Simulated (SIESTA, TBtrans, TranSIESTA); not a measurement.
# Na chain with an N atom bridging one bond: electron transport

Aim: the current through Na chain with an N atom bridging one bond as the bias grows, with the potential solved under bias. The current runs along the third cell vector; the first and last atoms are layers of the leads.

Program: SIESTA 5.4.2, TranSIESTA 5.4.2 and TBtrans 5.4.2. Level of theory: PBE, numerical atomic orbitals (SZP), PseudoDojo norm-conserving files converted to PSML; Green functions with half-infinite leads, in the first sound run; inputs show where later runs differ. Results are calculated unless marked as measured.

## Step 1: The starting structure

The cell holds 11 atoms: 10 Na and 1 N. Cell: a = 9.000 Å, b = 9.000 Å, c = 33.200 Å, α = 90.0°, β = 90.0°, γ = 90.0°. Regions: left electrode layer, 3 atoms (3 Na); scattering region, 5 atoms (4 Na and 1 N); right electrode layer, 3 atoms (3 Na). Vacuum lies along a and b. The structure's axis is c.

As a file:

```xyz
11
Lattice="9.0000 0.0000 0.0000 0.0000 9.0000 0.0000 0.0000 0.0000 33.2000" Properties=species:S:1:pos:R:3
Na    4.5000    4.5000    1.6500
Na    4.5000    4.5000    4.9500
Na    4.5000    4.5000    8.2500
Na    4.5000    4.5000   11.5500
Na    4.5000    4.5000   14.8500
N     5.6968    4.5000   16.6000
Na    4.5000    4.5000   18.3500
Na    4.5000    4.5000   21.6500
Na    4.5000    4.5000   24.9500
Na    4.5000    4.5000   28.2500
Na    4.5000    4.5000   31.5500
```

## Step 2: Bulk run of the lead

The half-infinite leads enter through self-energies, which come from the Hamiltonian of one bulk principal layer. This run also gives the lead's Fermi level, to which the junction is matched.

File ELEC.fdf:

```
SystemLabel ELEC
NumberOfAtoms 3
NumberOfSpecies 2
%block ChemicalSpeciesLabel
  1 11 Na
  2 7 N
%endblock ChemicalSpeciesLabel
LatticeConstant 1.0 Ang
%block LatticeVectors
  9.000000 0.000000 0.000000
  0.000000 9.000000 0.000000
  0.000000 0.000000 9.900000
%endblock LatticeVectors
AtomicCoordinatesFormat Ang
%block AtomicCoordinatesAndAtomicSpecies
  4.500000 4.500000 1.650000 1
  4.500000 4.500000 4.950000 1
  4.500000 4.500000 8.250000 1
%endblock AtomicCoordinatesAndAtomicSpecies
XC.Functional GGA
XC.Authors PBE
PAO.BasisSize SZP
PAO.EnergyShift 0.01 Ry
PAO.SplitNorm 0.15
Mesh.Cutoff 300 Ry
ElectronicTemperature 300 K
Spin non-polarized
MaxSCFIterations 200
SCF.MustConverge true
SCF.DM.Tolerance 0.0001
SCF.H.Tolerance 0.001 eV
SCF.Mixer.Method Pulay
SCF.Mixer.Weight 0.1
SCF.Mixer.History 10
WriteMullikenPop 1
%block kgrid.MonkhorstPack
  1 0 0 0.0
  0 1 0 0.0
  0 0 32 0.0
%endblock kgrid.MonkhorstPack
Diag.ParallelOverK true
TS.HS.Save true
TS.DE.Save true
```

The run is started by

```bash
OMP_NUM_THREADS=1 mpirun -n 4 siesta ELEC.fdf > main.lead.out
```

What it wrote:

```text
[set-up: chosen lines alone; mixer, timer, moment and ruler lines and repeats of a warning are left out throughout]
                           *  WELCOME TO SIESTA  *
reinit: Reading from file ELEC.fdf
reinit: System Label: ELEC
Semicore shell(s) with  8 electrons included in the valence for Na
%block PAO.Basis                 # Define Basis set
# WARNING: This information might be incomplete!
Na                    4                    # Species label, number of l-shells
 n=2   0   1                         # n, l, Nzeta
   2.609
   1.000
 n=3   0   1                         # n, l, Nzeta
   8.808
   1.000
 n=2   1   1                         # n, l, Nzeta
   3.003
   1.000
 n=3   1   1                         # n, l, Nzeta
   8.808
   1.000
N                     2                    # Species label, number of l-shells
 n=2   0   1                         # n, l, Nzeta
   3.944
   1.000
 n=2   1   1 P   1                   # n, l, Nzeta, Polarization, NzetaPol
   4.781
   1.000
%endblock PAO.Basis
siesta: System type = bulk
initatomlists: Number of atoms, orbitals, and projectors:      3    24    24
redata: Spin configuration                          = none
redata: Mesh Cutoff                                 =   300.0000 Ry
redata: Max. number of SCF Iter                     =      200
Total number of electrons:    27.000000
siesta: k-grid: Number of k-points = 17
Attempting to read DM from file... Failed...
InitMesh: MESH = 96 x 96 x 108 = 995328
InitMesh: Mesh cutoff (required, used) =   300.000   314.456 Ry
[...]
iscf     Eharris(eV)        E_KS(eV)     FreeEng(eV)     dDmax    Ef(eV) dHmax(eV)
   scf:    1    -3728.750830    -3727.121931    -3727.125723  0.598731 -2.590033  1.272379
   scf:    2    -3727.127521    -3727.124734    -3727.128527  0.003916 -2.597546  1.128729
   scf:    3    -3727.144339    -3727.134987    -3727.138787  0.029865 -2.655299  0.009902
   scf:    4    -3727.134995    -3727.134992    -3727.138793  0.002287 -2.652179  0.039211
   scf:    5    -3727.135008    -3727.135001    -3727.138802  0.000845 -2.647562  0.000835
   scf:    6    -3727.135001    -3727.135001    -3727.138802  0.000022 -2.647462  0.000059
SCF Convergence by DM+H criterion
max |DM_out - DM_in|         :     0.0000220753
max |H_out - H_in|      (eV) :     0.0000585599
SCF cycle converged after 6 iterations
[...]
siesta: E_KS(eV) =            -3727.1350
[...]
Max    0.000000    constrained
[...]
siesta: Final energy (eV):
siesta:  Band Struct. =    -833.940725
siesta:       Kinetic =    2283.241653
siesta:       Hartree =    2629.781779
siesta:         Edftu =       0.000000
siesta:       Eso     =       0.000000
siesta:    Ext. field =       0.000000
siesta:         Exch. =    -531.259343
siesta:         Corr. =     -29.271582
siesta:     Bulk bias =       0.000000
siesta:   Exch.-corr. =    -560.530925
siesta:  Ion-electron =   -7649.500616
siesta:       Ion-ion =    -430.126892
siesta:       Ekinion =       0.000000
siesta: D3 dispersion =       0.000000
siesta:         Total =   -3727.135001
siesta:         Fermi =      -2.647462
[...]
WARNING: BASIS_ENTHALPY and BASIS_HARRIS_ENTHALPY files are deprecated. They will be removed in future releases.
[...]
Mulliken Atomic Populations:
Atom #   charge [q] valence [e]  Species
     1    -0.000000    9.000000  Na
     2     0.000000    9.000000  Na
     3     0.000000    9.000000  Na
--------------------
 Total     0.000000
[...]
Job completed
Job completed
```

Wall time 3.4 s (4 MPI ranks of Arm Neoverse V1, shared host); peak memory 0.75 GiB.

This step gave:

| Quantity | Value |
| --- | --- |
| free energy | -3727.1388 eV |
| Fermi energy | -2.647 eV |
| orbitals | 24 |
| largest coupling past the next principal layer | 0 eV |

SIESTA lists orbital radii in bohr. The longest on the lead's atoms, 8.81 bohr, is 4.66 Å, so two such orbitals overlap up to 9.32 Å; the nearest atoms of layers two apart are 13.20 Å apart. The projectors of the pseudopotentials let the Hamiltonian reach a little farther than the overlap.

A principal layer may touch only the next one. The stored Hamiltonian has no element past the next layer.

## Step 3: The junction at zero bias, case first run

This step: PBE, numerical atomic orbitals (SZP), PseudoDojo norm-conserving files converted to PSML; open system by non-equilibrium Green functions (TranSIESTA 5.4.2).

The scattering region is made self-consistent with the leads attached; the density comes from a contour in the complex plane, and the charge is free to flow in or out.

File DEV.fdf:

```
SystemLabel DEV
NumberOfAtoms 11
NumberOfSpecies 2
%block ChemicalSpeciesLabel
  1 11 Na
  2 7 N
%endblock ChemicalSpeciesLabel
LatticeConstant 1.0 Ang
%block LatticeVectors
  9.000000 0.000000 0.000000
  0.000000 9.000000 0.000000
  0.000000 0.000000 33.200000
%endblock LatticeVectors
AtomicCoordinatesFormat Ang
%block AtomicCoordinatesAndAtomicSpecies
  4.500000 4.500000 1.650000 1
  4.500000 4.500000 4.950000 1
  4.500000 4.500000 8.250000 1
  4.500000 4.500000 11.550000 1
  4.500000 4.500000 14.850000 1
  5.696797 4.500000 16.600000 2
  4.500000 4.500000 18.350000 1
  4.500000 4.500000 21.650000 1
  4.500000 4.500000 24.950000 1
  4.500000 4.500000 28.250000 1
  4.500000 4.500000 31.550000 1
%endblock AtomicCoordinatesAndAtomicSpecies
XC.Functional GGA
XC.Authors PBE
PAO.BasisSize SZP
PAO.EnergyShift 0.01 Ry
PAO.SplitNorm 0.15
Mesh.Cutoff 300 Ry
ElectronicTemperature 300 K
Spin non-polarized
MaxSCFIterations 200
SCF.MustConverge true
SCF.DM.Tolerance 0.002
SCF.H.Tolerance 0.03 eV
TS.SCF.DM.Tolerance 0.0001
TS.SCF.H.Tolerance 2.205e-04 Ry
SCF.Mixer.Method Pulay
SCF.Mixer.Weight 0.1
SCF.Mixer.History 10
WriteMullikenPop 1
%block kgrid.MonkhorstPack
  1 0 0 0.0
  0 1 0 0.0
  0 0 5 0.0
%endblock kgrid.MonkhorstPack
%block TS.Elecs
  Left
  Right
%endblock TS.Elecs
%block TS.Elec.Left
  HS ELEC.TSHS
  DM-init bulk
  chemical-potential Left
  semi-inf-direction -A3
  electrode-position 1
  bulk true
  Eta 0.0001 eV
  Out-of-core true
  tbt.Out-of-core false
%endblock TS.Elec.Left
%block TS.Elec.Right
  HS ELEC.TSHS
  DM-init bulk
  chemical-potential Right
  semi-inf-direction +A3
  electrode-position end -1
  bulk true
  Eta 0.0001 eV
  Out-of-core true
  tbt.Out-of-core false
%endblock TS.Elec.Right
%block TS.ChemPots
  Left
  Right
%endblock TS.ChemPots
%block TS.ChemPot.Left
  mu V/2
  contour.eq
    begin
      C-Left
      T-Left
    end
%endblock TS.ChemPot.Left
%block TS.Contour.C-Left
  part circle
  from -80.0 eV + V/2 to -10 kT + V/2
  points 40
  method g-legendre
%endblock TS.Contour.C-Left
%block TS.Contour.T-Left
  part tail
  from prev to inf
  points 10
  method g-fermi
%endblock TS.Contour.T-Left
%block TS.ChemPot.Right
  mu -V/2
  contour.eq
    begin
      C-Right
      T-Right
    end
%endblock TS.ChemPot.Right
%block TS.Contour.C-Right
  part circle
  from -80.0 eV - V/2 to -10 kT - V/2
  points 40
  method g-legendre
%endblock TS.Contour.C-Right
%block TS.Contour.T-Right
  part tail
  from prev to inf
  points 10
  method g-fermi
%endblock TS.Contour.T-Right
TS.Elecs.Neglect.Principal true
TS.Contours.Eq.Pole 2.5 eV
%block TS.Contours.nEq
  neq
%endblock TS.Contours.nEq
%block TS.Contour.nEq.neq
  part line
  from -|V|/2 - 5 kT to |V|/2 + 5 kT
  delta 0.02 eV
  method mid-rule
%endblock TS.Contour.nEq.neq
SaveElectrostaticPotential true
DM.UseSaveDM true
SolutionMethod transiesta
TS.Voltage 0 eV
TS.SCF.dQ.Converge false
TS.Contours.nEq.Eta 0.005 eV
```

The run is started by

```bash
OMP_NUM_THREADS=1 mpirun -n 4 siesta DEV.fdf > main.scf0.out
```

What it wrote:

```text
[set-up: chosen lines alone; mixer, timer, moment and ruler lines and repeats of a warning are left out throughout]
                           *  WELCOME TO SIESTA  *
reinit: Reading from file DEV.fdf
reinit: System Label: DEV
Semicore shell(s) with  8 electrons included in the valence for Na
# WARNING: This information might be incomplete!
siesta: System type = bulk
initatomlists: Number of atoms, orbitals, and projectors:     11    89    88
redata: Spin configuration                          = none
redata: Mesh Cutoff                                 =   300.0000 Ry
redata: Max. number of SCF Iter                     =      200
Total number of electrons:    95.000000
siesta: k-grid: Number of k-points = 3
ts: Voltage                                         =    0.0000 Volts
ts: Electronic temperature                          =  300.000000 K
ts: Solution method                                 =    BTD
ts:           >> Electrodes <<
ts: >> Left
ts:   Semi-infinite direction for electrode         = negative wrt. E3
ts:   Chemical shift                                =    0.000000 eV
ts:   Electronic temperature                        =  300.000000 K
ts:   Bulk H, S in electrode region                 =    T
ts: >> Right
ts:   Semi-infinite direction for electrode         = positive wrt. E3
ts:   Chemical shift                                =    0.000000 eV
ts:   Electronic temperature                        =  300.000000 K
ts:   Bulk H, S in electrode region                 =    T
ts:            >> Residual contour <<
ts:    Number of poles                              =   16
ts:          >> Equilibrium contour <<
 Left principal cell is perfect!
 Right principal cell is perfect!
Attempting to read DM, EDM from TSDE file... Failed...
Attempting to read DM from file... Failed...
transiesta: Initialization run using siesta
InitMesh: MESH = 96 x 96 x 360 = 3317760
InitMesh: Mesh cutoff (required, used) =   300.000   314.456 Ry
[...]
iscf     Eharris(eV)        E_KS(eV)     FreeEng(eV)     dDmax    Ef(eV) dHmax(eV)
   scf:    1   -12587.385196   -12663.506044   -12663.538076  0.864987 -2.906897 46.436835
   scf:    2   -12698.237357   -12688.005007   -12688.045787  0.390437 -2.346049 15.000849
   scf:    3   -12404.053459   -12615.967874   -12615.984341  1.576653 -1.762995 67.113489
   scf:    4   -12502.885271   -12668.207940   -12668.240098  1.760066 -2.969982 43.459550
   scf:    5   -12348.316490   -12616.036185   -12616.064936  1.760075 -1.930684 66.320989
   scf:    6   -12634.017545   -12625.153761   -12625.181460  0.088794 -1.982892 62.578618
   scf:    7   -12502.302632   -12567.652005   -12567.687739  0.458688 -1.675182 84.802541
   scf:    8   -12545.855625   -12556.850840   -12556.886279  0.236503 -1.676535 91.048562
   scf:    9   -12521.614310   -12539.494602   -12539.528057  0.453039 -1.679819 98.891139
   scf:   10   -12723.556906   -12643.640478   -12643.675427  0.831941 -2.183479 53.708246
   scf:   11   -12439.873744   -12647.541199   -12647.571211  1.982526 -3.095014 60.276706
   scf:   12   -12655.830464   -12651.771660   -12651.803626  0.051300 -3.054805 56.413736
[... 147 further cycles ...]
ts-scf:   82   -14842.031444   -14841.958587   -14841.958587  0.026432 -2.705952  0.593712
ts-q:         D        E1        C1        E2        C2         dQ
ts-q:    40.681    26.678     0.353    26.678     0.353  0.659E-01
ts-scf:   83   -14842.003091   -14841.982175   -14841.982175  0.006823 -2.705952  0.747916
ts-q:    40.675    26.678     0.353    26.678     0.353  0.598E-01
ts-scf:   84   -14841.945718   -14841.963320   -14841.963320  0.002116 -2.705952  0.636411
ts-q:    40.653    26.678     0.353    26.678     0.353  0.368E-01
ts-scf:   85   -14841.830595   -14841.896480   -14841.896480  0.012934 -2.705952  0.231463
ts-q:    40.629    26.678     0.352    26.678     0.353  0.126E-01
ts-scf:   86   -14841.773192   -14841.835258   -14841.835258  0.010476 -2.705952  0.193550
ts-q:    40.657    26.678     0.353    26.678     0.353  0.410E-01
ts-scf:   87   -14842.008905   -14841.927227   -14841.927227  0.019392 -2.705952  0.313044
ts-q:    40.633    26.678     0.353    26.678     0.353  0.165E-01
ts-scf:   88   -14841.777169   -14841.852616   -14841.852616  0.013297 -2.705952  0.127615
ts-q:    40.645    26.678     0.353    26.678     0.353  0.285E-01
ts-scf:   89   -14841.921016   -14841.888186   -14841.888186  0.005037 -2.705952  0.089794
ts-q:    40.641    26.678     0.353    26.678     0.353  0.242E-01
ts-scf:   90   -14841.863168   -14841.875432   -14841.875432  0.001801 -2.705952  0.012642
ts-q:    40.640    26.678     0.353    26.678     0.353  0.240E-01
ts-scf:   91   -14841.875124   -14841.875264   -14841.875264  0.000069 -2.705952  0.009222
ts-q:    40.640    26.678     0.353    26.678     0.353  0.234E-01
ts-scf:   92   -14841.873934   -14841.874558   -14841.874558  0.000282 -2.705952  0.001899
ts-q:    40.640    26.678     0.353    26.678     0.353  0.234E-01
ts-scf:   93   -14841.874788   -14841.874675   -14841.874675  0.000014 -2.705952  0.001482
SCF Convergence by DM+H criterion
max |DM_out - DM_in|         :     0.0000142093
max |H_out - H_in|      (eV) :     0.0014824240
     Q(TS) - Q(dev)          :     0.0234239559
SCF cycle converged after 93 iterations
[...]
siesta: E_KS(eV) =           -12700.9550
[...]
Max    0.279078    constrained
[...]
Max    0.279078    constrained
[...]
transiesta: Charge distribution, target =     95.00000
Total charge                  [Q]  :     95.02342
Device                        [D]  :     40.63985
Left                          [E1] :    26.67818
Left                 / device [C1] :     0.35270
Right                         [E2] :    26.67818
Right                / device [C2] :     0.35270
Other                         [O]  :      0.32182
Excess charge                [dQ]  :  2.34240E-02
[...]
siesta: Final energy (eV):
siesta:  Band Struct. =   -2810.001531
siesta:       Kinetic =    7798.974663
siesta:       Hartree =    9210.648784
siesta:         Edftu =       0.000000
siesta:       Eso     =       0.000000
siesta:    Ext. field =       0.000000
siesta:         Exch. =   -1846.137805
siesta:         Corr. =    -102.956631
siesta:     Bulk bias =       0.000000
siesta:   Exch.-corr. =   -1949.094436
siesta:  Ion-electron =  -26517.434992
siesta:       Ion-ion =   -1244.049041
siesta:       Ekinion =       0.000000
siesta: D3 dispersion =       0.000000
siesta:         Total =  -12700.955023
ts:         E-dN  =       0.000000
ts:     Band Stru =   -1139.545151
ts:       Kinetic =    3232.684052
ts:      Ion-elec =  -24092.064033
ts:         Total =  -14841.874675
siesta:         Fermi =      -2.705952
siesta: Atomic forces (eV/Ang):
siesta:      1    0.000012    0.000000    0.030561
siesta:      2    0.000143    0.000000    0.021962
siesta:      3   -0.002792    0.000000   -0.094486
siesta:      4    0.005603    0.000000   -0.003550
siesta:      5   -0.102169    0.000000   -0.279078
siesta:      6    0.206227    0.000000    0.000000
siesta:      7   -0.102169    0.000000    0.279078
siesta:      8    0.005603    0.000000    0.003550
siesta:      9   -0.002792    0.000000    0.094487
siesta:     10    0.000143    0.000000   -0.021962
siesta:     11    0.000012    0.000000   -0.030561
siesta: ----------------------------------------
siesta:    Tot    0.007820    0.000000   -0.000000
[...]
WARNING: BASIS_ENTHALPY and BASIS_HARRIS_ENTHALPY files are deprecated. They will be removed in future releases.
[...]
Mulliken Atomic Populations:
Atom #   charge [q] valence [e]  Species
     1    -0.000000    9.000000  Na
     2     0.000342    8.999658  Na
     3    -0.015781    9.015781  Na
     4     0.039002    8.960998  Na
     5     0.146301    8.853699  Na
     6    -0.363152    5.363152  N
     7     0.146301    8.853699  Na
     8     0.039002    8.960998  Na
     9    -0.015781    9.015781  Na
    10     0.000342    8.999658  Na
    11     0.000000    9.000000  Na
--------------------
 Total    -0.023424
dhscf: Vacuum level (max, mean) =    1.007638    0.129170 eV
[...]
Job completed
Job completed
```

It took 2.6 min on 4 MPI ranks; peak memory 1.1 GiB.

Numbers from this step:

```
orbitals                         : 89
excess charge of the open region : 0.0234 e
```

The open region is not held to a fixed charge; it ends 0.023 electron over neutrality, which is small.

[end of part 1 of 5]

[Logs are printed without paths, hosts, clocks, repeated set-up lines and the standing remarks that a program may print on its own settings, such as how far it seeks lower states.]

[Hosts, paths, dates, database ids (printed as entryN), source tags and the programs' standing remarks are cut or masked in the printed files.]

[The hand estimate by Mott's formula is printed only where it lies within 25 % of the full integral.]
